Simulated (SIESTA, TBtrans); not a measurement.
# Transport through 9 atomic layers of GaAs(001), As-terminated, between Au(100) leads (relaxed at zero bias, lead layers held), part 2 of 3

Which level of theory is enough for the transmission of 9 atomic layers of GaAs(001), As-terminated, between Au(100) leads (relaxed at zero bias, lead layers held)? The current runs along the third cell vector; the first and last atoms are layers of the leads.

SIESTA 5.4.2 and TBtrans 5.4.2; PBE, numerical atomic orbitals (DZP), PseudoDojo norm-conserving files converted to PSML; other levels are named step by step (the session's first sound run).

So far. Step 2 (Relaxation with the leads held): The path lists 6 of the run's 7 geometries; the energy of the last one is missing from the table. From the first geometry to the last the energy changes by -0.418 eV. Step 3 (The electrode): SIESTA lists orbital radii in bohr. The longest on the lead's atoms, 6.13 bohr, is 3.24 Å, so two such orbitals overlap up to 6.49 Å; the nearest atoms of layers two apart are 10.63 Å apart.

## Step 4: The junction at zero bias, case PBE, DZP, periodic

This step: PBE, numerical atomic orbitals (DZP), PseudoDojo norm-conserving files converted to PSML; periodic run of the junction (SIESTA 5.4.2).

System of this step: 9 atomic layers of GaAs(001), As-terminated, between Au(100) leads as built, then relaxed. The cell holds 35 atoms: 26 Au, 5 As and 4 Ga. Cell: a = 4.170 Å, b = 4.170 Å, c = 39.461 Å, α = 90.0°, β = 90.0°, γ = 90.0°. Regions: left electrode layer, 8 atoms (8 Au); scattering region, 19 atoms (10 Au, 5 As and 4 Ga); right electrode layer, 8 atoms (8 Au). The structure's axis is c.

The junction runs as a periodic cell, and its Hamiltonian is saved for the transmission.

The input, DEV.fdf:

```
SystemLabel DEV
NumberOfAtoms 35
NumberOfSpecies 3
%block ChemicalSpeciesLabel
  1 79 Au
  2 33 As
  3 31 Ga
%endblock ChemicalSpeciesLabel
LatticeConstant 1.0 Ang
%block LatticeVectors
  4.170000 0.000000 0.000000
  0.000000 4.170000 0.000000
  0.000000 0.000000 39.460954
%endblock LatticeVectors
AtomicCoordinatesFormat Ang
%block AtomicCoordinatesAndAtomicSpecies
  0.000000 0.000000 1.042500 1
  2.085000 2.085000 1.042500 1
  2.085000 0.000000 3.127500 1
  0.000000 2.085000 3.127500 1
  0.000000 0.000000 5.212500 1
  2.085000 2.085000 5.212500 1
  2.085000 0.000000 7.297500 1
  0.000000 2.085000 7.297500 1
  0.000000 -0.000000 9.319359 1
  2.085000 2.085000 9.303708 1
  2.085000 -0.000000 11.220775 1
  -0.000000 2.085000 11.551683 1
  -0.000000 0.000000 13.155107 2
  2.085000 -0.000000 14.565353 3
  2.085000 2.085000 15.925980 2
  -0.000000 2.085000 17.313645 3
  -0.000000 -0.000000 18.687834 2
  2.085000 -0.000000 20.061949 3
  2.085000 2.085000 21.449888 2
  0.000000 2.085000 22.810246 3
  0.000000 -0.000000 24.221053 2
  2.085000 0.000000 25.826756 1
  -0.000000 2.085000 26.158774 1
  -0.000000 -0.000000 28.072697 1
  2.085000 2.085000 28.089930 1
  2.085000 0.000000 30.125282 1
  0.000000 2.085000 30.132365 1
  0.000000 0.000000 32.163454 1
  2.085000 2.085000 32.163454 1
  2.085000 0.000000 34.248454 1
  0.000000 2.085000 34.248454 1
  0.000000 0.000000 36.333454 1
  2.085000 2.085000 36.333454 1
  2.085000 0.000000 38.418454 1
  0.000000 2.085000 38.418454 1
%endblock AtomicCoordinatesAndAtomicSpecies
XC.Functional GGA
XC.Authors PBE
PAO.BasisSize DZP
PAO.EnergyShift 0.01 Ry
PAO.SplitNorm 0.15
Mesh.Cutoff 300 Ry
ElectronicTemperature 300 K
Spin non-polarized
MaxSCFIterations 200
SCF.MustConverge true
SCF.DM.Tolerance 0.0001
SCF.H.Tolerance 0.001 eV
SCF.Mixer.Method Pulay
SCF.Mixer.Weight 0.05
SCF.Mixer.History 10
WriteMullikenPop 1
%block kgrid.MonkhorstPack
  6 0 0 0.0
  0 6 0 0.0
  0 0 2 0.0
%endblock kgrid.MonkhorstPack
%block TS.Elecs
  Left
  Right
%endblock TS.Elecs
%block TS.Elec.Left
  HS ELEC.TSHS
  DM-init bulk
  chemical-potential Left
  semi-inf-direction -A3
  electrode-position 1
  bulk true
  Eta 0.0001 eV
  Out-of-core true
  tbt.Out-of-core false
%endblock TS.Elec.Left
%block TS.Elec.Right
  HS ELEC.TSHS
  DM-init bulk
  chemical-potential Right
  semi-inf-direction +A3
  electrode-position end -1
  bulk true
  Eta 0.0001 eV
  Out-of-core true
  tbt.Out-of-core false
%endblock TS.Elec.Right
%block TS.ChemPots
  Left
  Right
%endblock TS.ChemPots
%block TS.ChemPot.Left
  mu V/2
  contour.eq
    begin
      C-Left
      T-Left
    end
%endblock TS.ChemPot.Left
%block TS.Contour.C-Left
  part circle
  from -130.0 eV + V/2 to -10 kT + V/2
  points 40
  method g-legendre
%endblock TS.Contour.C-Left
%block TS.Contour.T-Left
  part tail
  from prev to inf
  points 10
  method g-fermi
%endblock TS.Contour.T-Left
%block TS.ChemPot.Right
  mu -V/2
  contour.eq
    begin
      C-Right
      T-Right
    end
%endblock TS.ChemPot.Right
%block TS.Contour.C-Right
  part circle
  from -130.0 eV - V/2 to -10 kT - V/2
  points 40
  method g-legendre
%endblock TS.Contour.C-Right
%block TS.Contour.T-Right
  part tail
  from prev to inf
  points 10
  method g-fermi
%endblock TS.Contour.T-Right
TS.Elecs.Neglect.Principal true
TS.Contours.Eq.Pole 2.5 eV
%block TS.Contours.nEq
  neq
%endblock TS.Contours.nEq
%block TS.Contour.nEq.neq
  part line
  from -|V|/2 - 5 kT to |V|/2 + 5 kT
  delta 0.02 eV
  method mid-rule
%endblock TS.Contour.nEq.neq
Diag.ParallelOverK true
SaveElectrostaticPotential true
DM.UseSaveDM true
SolutionMethod diagon
TS.HS.Save true
```

Run with:

```console
$ OMP_NUM_THREADS=1 mpirun -n 4 siesta DEV.fdf > periodic.scf0.out
```

What it wrote:

```text
[set-up: chosen lines alone; mixer, timer, moment and ruler lines and repeats of a warning are left out throughout]
                           *  WELCOME TO SIESTA  *
reinit: Reading from file DEV.fdf
reinit: System Label: DEV
Semicore shell(s) with  8 electrons included in the valence for Au
Semicore shell(s) with 10 electrons included in the valence for As
Semicore shell(s) with 10 electrons included in the valence for Ga
# WARNING: This information might be incomplete!
siesta: System type = bulk
initatomlists: Number of atoms, orbitals, and projectors:     35   656   812
redata: Spin configuration                          = none
redata: Mesh Cutoff                                 =   300.0000 Ry
redata: Max. number of SCF Iter                     =      200
Total number of electrons:   621.000000
siesta: k-grid: Number of k-points = 46
Attempting to read DM from file... Failed...
InitMesh: MESH = 48 x 48 x 432 = 995328
InitMesh: Mesh cutoff (required, used) =   300.000   331.234 Ry
[...]
iscf     Eharris(eV)        E_KS(eV)     FreeEng(eV)     dDmax    Ef(eV) dHmax(eV)
   scf:    1  -120862.070781  -125321.637704  -125321.710402  1.726983 -0.230838322.328882
   scf:    2    75654.843209   -66376.788421   -66376.828260 19.307315  0.053822**********
   scf:    3  -121388.176645  -127126.937530  -127126.973715 19.546953 -0.927984130.405460
   scf:    4  -127515.299917  -127499.404522  -127499.435172  0.618785 -1.055879 20.255597
   scf:    5  -127466.850558  -127496.134214  -127496.160671  0.114109 -1.103210 29.435307
   scf:    6  -127522.314619  -127515.885947  -127515.913863  0.092074 -1.149309 15.897502
   scf:    7  -127575.191636  -127552.856541  -127552.877186  0.384500 -1.600151 12.237356
   scf:    8  -127553.129352  -127558.713174  -127558.736644  0.267817 -1.930007 15.924779
   scf:    9  -127565.100551  -127562.653405  -127562.676397  0.049613 -2.039148  7.800986
   scf:   10  -127562.471831  -127563.653538  -127563.673859  0.048296 -2.177107  5.084293
   scf:   11  -127564.376817  -127564.125020  -127564.144965  0.032176 -2.175883  3.605895
   scf:   12  -127564.452839  -127564.353759  -127564.374123  0.016324 -2.161552  1.267422
   scf:   13  -127564.369259  -127564.397816  -127564.418277  0.026392 -2.165995  0.814230
   scf:   14  -127564.415293  -127564.412101  -127564.432517  0.008896 -2.177198  0.590808
   scf:   15  -127564.424062  -127564.422225  -127564.442625  0.004143 -2.183829  0.217132
   scf:   16  -127564.427519  -127564.425726  -127564.446184  0.007772 -2.194982  0.297666
   scf:   17  -127564.427862  -127564.427347  -127564.447892  0.002473 -2.198455  0.131498
   scf:   18  -127564.427135  -127564.427626  -127564.448190  0.001777 -2.200593  0.146431
   scf:   19  -127564.428528  -127564.428297  -127564.448806  0.001535 -2.203098  0.020819
   scf:   20  -127564.428340  -127564.428320  -127564.448826  0.000305 -2.203818  0.017992
   scf:   21  -127564.428378  -127564.428350  -127564.448852  0.000342 -2.204363  0.009359
   scf:   22  -127564.428433  -127564.428394  -127564.448891  0.000606 -2.204488  0.007833
   scf:   23  -127564.428428  -127564.428412  -127564.448907  0.000319 -2.204484  0.006433
   scf:   24  -127564.428440  -127564.428427  -127564.448919  0.000338 -2.204601  0.003897
   scf:   25  -127564.428434  -127564.428430  -127564.448923  0.000129 -2.204724  0.004064
   scf:   26  -127564.428435  -127564.428433  -127564.448924  0.000078 -2.204822  0.003811
   scf:   27  -127564.428441  -127564.428437  -127564.448928  0.000302 -2.205100  0.001583
   scf:   28  -127564.428440  -127564.428439  -127564.448928  0.000125 -2.205240  0.000843
   scf:   29  -127564.428439  -127564.428439  -127564.448928  0.000049 -2.205285  0.000673
SCF Convergence by DM+H criterion
max |DM_out - DM_in|         :     0.0000486682
max |H_out - H_in|      (eV) :     0.0006726669
SCF cycle converged after 29 iterations
[...]
siesta: E_KS(eV) =          -127564.4284
[...]
Max    0.335737    constrained
[...]
siesta: Final energy (eV):
siesta:  Band Struct. =  -19484.679256
siesta:       Kinetic =   47266.290983
siesta:       Hartree =  110836.619659
siesta:         Edftu =       0.000000
siesta:       Eso     =       0.000000
siesta:    Ext. field =       0.000000
siesta:         Exch. =  -22575.141976
siesta:         Corr. =   -1357.185196
siesta:     Bulk bias =       0.000000
siesta:   Exch.-corr. =  -23932.327172
siesta:  Ion-electron = -271553.293488
siesta:       Ion-ion =    9818.281579
siesta:       Ekinion =       0.000000
siesta: D3 dispersion =       0.000000
siesta:         Total = -127564.428439
siesta:         Fermi =      -2.205285
[...]
WARNING: BASIS_ENTHALPY and BASIS_HARRIS_ENTHALPY files are deprecated. They will be removed in future releases.
[...]
Job completed
Job completed
```

It took 7.5 min on 4 MPI ranks of Arm Neoverse V1, shared host; peak memory 1.5 GiB.

Numbers from this step:

```yaml
free_energy: -127564.4489 eV
fermi_energy: -2.205 eV
orbitals: 656
lead_step: -0.02745 eV
```

This run is periodic; the leads' self-energies come in only at the next step. Counted from each run's Fermi level, the end layer's on-site energies lie 0.027 eV from those of the bulk electrode, a small step on average.

## Step 5: T(E) at 0 V, case PBE, DZP, periodic

This step: PBE, numerical atomic orbitals (DZP), PseudoDojo norm-conserving files converted to PSML; Hamiltonian of the periodic cell between leads' self-energies (TBtrans 5.4.2).

With the Hamiltonian fixed, the transmission follows on an energy grid along the real axis; no further self-consistency is needed.

The input, TBT.fdf:

```
TS.Voltage 0 eV
TBT.HS DEV.TSHS
%block TBT.k
  12 0 0 0.0
  0 12 0 0.0
  0 0 1 0.0
%endblock TBT.k
%block TBT.Contour.line
  from -1.02 eV to 1.02 eV
  delta 0.04 eV
  method mid-rule
%endblock TBT.Contour.line
TBT.T.Bulk true
TBT.DOS.Gf true
TBT.T.Eig 0
TBT.Elecs.Eta 0.0001 eV
%include DEV.fdf
```

Run with:

```console
$ OMP_NUM_THREADS=1 mpirun -n 4 tbtrans TBT.fdf > periodic.tbt0.out
```

What it wrote:

```text
[set-up: chosen lines alone; mixer, timer, moment and ruler lines and repeats of a warning are left out throughout]
                           *  WELCOME TO TBtrans  *
reinit: Reading from file TBT.fdf
reinit: System Label: DEV
tbt: Number of transport k-points = 74
tbt: Electronic temperature (reference)             =  300.0000 K
tbt: No applied bias
tbt:           >> Electrodes <<
tbt: >> Left
tbt:   Chemical shift                               =    0.000000 eV
tbt:   Electronic temperature                       =  300.000000 K
tbt:   Electrode self-energy imaginary Eta          =  0.1000E-03 eV
tbt: >> Right
tbt:   Chemical shift                               =    0.000000 eV
tbt:   Electronic temperature                       =  300.000000 K
tbt:   Electrode self-energy imaginary Eta          =  0.1000E-03 eV
ts:              >> TBtrans contour <<
 Left principal cell is perfect!
 Right principal cell is perfect!
Region (19): [A]-device
  [ 9 -- 27 ]
  [ 1 -- 8 ]
  [ 9 -- 14 ]
  [ 28 -- 35 ]
  [ 21 -- 27 ]
Region (4): [TRI] device region
tbt: [memory] sum of electrode and sparse: 11.593 MB
tbt: Estimated file size of DEV.TBT.nc: 9.497 MB
[...]
Currents (ensure entire Fermi function window):
Left -> Right, V [V] / I [A]:  0.00000     V /  0.00000     A
Left -> Right, V [V] / P [W]:  0.00000     V /  0.00000     W
```

Wall time 6.2 min (4 MPI ranks); peak memory 0.23 GiB.

This step gave:

```yaml
transmission_at_the_fermi_level: 0.1430
open_channels_of_the_lead: 1.923
conductance: 0.1399 G₀
conductance_per_area: 6.23e13 S/m²
```

One spin. The transmission by energy, zero at the Fermi level:

```
energy (eV)  transmission
     -1.000         0.150
     -0.920         0.152
     -0.880         0.152
     -0.800         0.141
     -0.720         0.117
     -0.600        0.0761
     -0.520        0.0699
     -0.440        0.0766
     -0.320        0.0852
     -0.240         0.103
     -0.160         0.115
     -0.040         0.130
      0.000         0.143
      0.040         0.151
      0.160         0.137
      0.240         0.175
      0.320         0.166
      0.440         0.189
      0.520         0.183
      0.600         0.188
      0.720         0.205
      0.800         0.218
      0.920         0.238
      1.000         0.259
```

At the mean Fermi level; k in fractions of b1, b2. Transmission by k, the first 40 of 74 rows:

```csv
k1,k2,weight,t
-0.4167,0,0.01389,0.6305
-0.3333,0,0.01389,0.4823
-0.25,0,0.01389,0.3716
-0.1667,0,0.01389,0.3948
-0.08333,0,0.01389,0.6511
0,0,0.006944,0.9984
0.5,0,0.006944,0.7512
-0.4167,0.08333,0.01389,0.1282
-0.3333,0.08333,0.01389,0.1032
-0.25,0.08333,0.01389,0.08712
-0.1667,0.08333,0.01389,0.07158
-0.08333,0.08333,0.01389,0.9012
0,0.08333,0.01389,0.645
0.08333,0.08333,0.01389,0.9012
0.1667,0.08333,0.01389,0.07158
0.25,0.08333,0.01389,0.08712
0.3333,0.08333,0.01389,0.1032
0.4167,0.08333,0.01389,0.1282
0.5,0.08333,0.01389,0.1293
-0.4167,0.1667,0.01389,0.006789
-0.3333,0.1667,0.01389,0.01207
-0.25,0.1667,0.01389,0.02598
-0.1667,0.1667,0.01389,0.04002
-0.08333,0.1667,0.01389,0.06857
0,0.1667,0.01389,0.3838
0.08333,0.1667,0.01389,0.06857
0.1667,0.1667,0.01389,0.04002
0.25,0.1667,0.01389,0.02598
0.3333,0.1667,0.01389,0.01207
0.4167,0.1667,0.01389,0.006789
0.5,0.1667,0.01389,0.01857
-0.4167,0.25,0.01389,0.007504
-0.3333,0.25,0.01389,0.004663
-0.25,0.25,0.01389,0.001873
-0.1667,0.25,0.01389,0.02554
-0.08333,0.25,0.01389,0.08549
0,0.25,0.01389,0.3722
0.08333,0.25,0.01389,0.08549
0.1667,0.25,0.01389,0.02554
0.25,0.25,0.01389,0.001873
```

Mulliken DOS an atom, one spin over height of the atomic layer and energy from the Fermi level.

Ten even steps from '_' (0.035 states/eV) to '@' (0.361 states/eV), each cell a mean:
```
--::::::..______..::::::----
--::::::..______..::::::::--
::::::::..______..::::::::::
::::::::__________::::::::::
::::::..__________..::::::--
::::::..__________..::::::--
--==@@::..______..::%%==----
--==**::..______..::++==++++
::--++::..______..::++==++==
::----....______....--::::::
::--**....______....++--::--
----==....______....==--::--
----++..__________..++--::--
==++++....______....++------
==++++....______....**==----
----==....______....==------
----==__..______..__==--::--
::--==__..______....==--::::
::--==....______....==--::::
--==++....______....++++----
--==**....______....++==----
====++..::__..__::..++==----
```
Columns: height of the atomic layer (Å) from 9.31 to 30.1 (not evenly spaced); rows upwards: energy from the Fermi level (eV) from -1 to 1.

One spin. Table of open channels of the lead by energy, zero at the Fermi level:

energy (eV), open channels of the lead and a bar from the least value:
```
   -1.000       1.62 ###
   -0.960       1.62 ###
   -0.880       1.56 
   -0.840       1.62 ###
   -0.800       1.62 ###
   -0.720       1.67 ######
   -0.680       1.67 ######
   -0.640       1.70 #######
   -0.560       1.70 #######
   -0.520       1.76 ##########
   -0.440       1.78 ###########
   -0.400       1.78 ###########
   -0.360       1.78 ###########
   -0.280       1.81 #############
   -0.240       1.81 #############
   -0.200       1.81 #############
   -0.120       1.87 ################
   -0.080       1.92 ###################
   -0.040       1.92 ###################
    0.000       1.92 ###################
    0.040       1.92 ###################
    0.080       1.87 ################
    0.120       1.87 ################
    0.200       1.92 ###################
    0.240       1.92 ###################
    0.280       1.92 ###################
    0.360       1.98 #####################
    0.400       1.98 #####################
    0.440       1.98 #####################
    0.520       1.92 ###################
    0.560       1.98 #####################
    0.640       1.98 #####################
    0.680       1.98 #####################
    0.720       2.01 #######################
    0.800       2.06 ##########################
    0.840       2.06 ##########################
    0.880       2.06 ##########################
    0.960       2.09 ###########################
    1.000       2.15 ##############################
```

One spin; device region. Density of states, device against energy, zero at the Fermi level; read off at these points:

energy (eV), density of states, device (states/eV) and a bar from the least value:
```
   -1.000       2.74 #############
   -0.960       2.88 ###############
   -0.920       2.49 #########
   -0.880       2.33 ######
   -0.840       3.15 ###################
   -0.800       2.45 ########
   -0.720       2.27 #####
   -0.640       2.17 ####
   -0.600       2.15 ###
   -0.520       2.11 ###
   -0.440       2.19 ####
   -0.360       2.46 ########
   -0.320       2.41 #######
   -0.280       3.09 ##################
   -0.240       2.39 #######
   -0.160       2.26 #####
   -0.120       2.33 ######
   -0.040       2.22 ####
    0.000       2.23 #####
    0.040       2.56 ##########
    0.120       1.97 
    0.160       1.98 #
    0.240       2.28 #####
    0.280       3.84 ##############################
    0.320       2.88 ###############
    0.360       2.41 #######
    0.400       3.56 ##########################
    0.440       2.34 ######
    0.520       1.95 
    0.600       1.94 
    0.640       1.94 
    0.720       1.95 
    0.800       1.99 #
    0.880       2.08 ##
    0.920       2.12 ###
    1.000       2.16 ###
```

The conductance is 0.140 G0. By hand: With G0 = 2e²/h = 77.48 µS, G = 0.140 × 77.48 µS = 10.8 µS, a resistance of 92.3 kΩ a cell. Per area that is a resistance of 0.0160 Ω µm², or 14.9 fΩ m² once the contact resistance of the lead's 1.916 channels (thermal mean) is taken off.

(Continued in part 3 of 3.)

[Logs are printed without paths, hosts, clocks, repeated set-up lines and the standing remarks that a program may print on its own settings, such as how far it seeks lower states.]

[Hosts, paths, dates, database ids (printed as entryN), source tags and the programs' standing remarks are cut or masked in the printed files.]

[The hand estimate by Mott's formula is printed only where it lies within 25 % of the full integral.]
